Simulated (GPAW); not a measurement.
# Calculated records

```
! title: STM contrast on SbBr3 monolayer
! method: GPAW, PAW setups; slab in vacuum (and 1 further level or step)
! program: GPAW 26.7.0
! settings of one run: mode pw, cutoff 400 eV, PBE, k mesh (6, 6), fermi-dirac smearing, smearing width 0.05 eV, nbands 160, dipole on, probe 5.8 Å, height 4 Å, vac 8 Å, STM (-0.5, 0.5) V
! cost: 2 runs, 81 min in all on 1 thread of Arm Neoverse V1, shared host (the runs of this entry)
! notes: The layer’s cell and atoms come from the relaxation; spin-orbit coupling and temperature are left out.
! work function, both faces (Fermi level placed in the gap by the smearing): 5.37 eV
! ionisation energy from the upper face (highest filled level on the mesh): 6.82 eV
! electron affinity from the upper face (lowest empty Kohn-Sham level on the mesh): 4.32 eV
! dipole along the normal: -0.00102 e Å
CELL_PARAMETERS angstrom
7.20452 0.00000 0.00000
-3.60226 6.23929 0.00000
0.00000 0.00000 19.30670
ATOMIC_POSITIONS crystal
Br 0.64158 0.00000 0.41436
Br 0.00000 0.64158 0.41436
Br 0.35842 0.35842 0.41436
Sb 0.33333 0.66667 0.50000
Sb 0.66667 0.33333 0.50000
Br 0.35842 0.00000 0.58563
Br 0.00000 0.35842 0.58563
Br 0.64158 0.64158 0.58563
```

[Logs are printed without paths, hosts, clocks, repeated set-up lines and the standing remarks that a program may print on its own settings, such as how far it seeks lower states.]

[Hosts, paths, dates, database ids (printed as entryN), source tags and the programs' standing remarks are cut or masked in the printed files.]
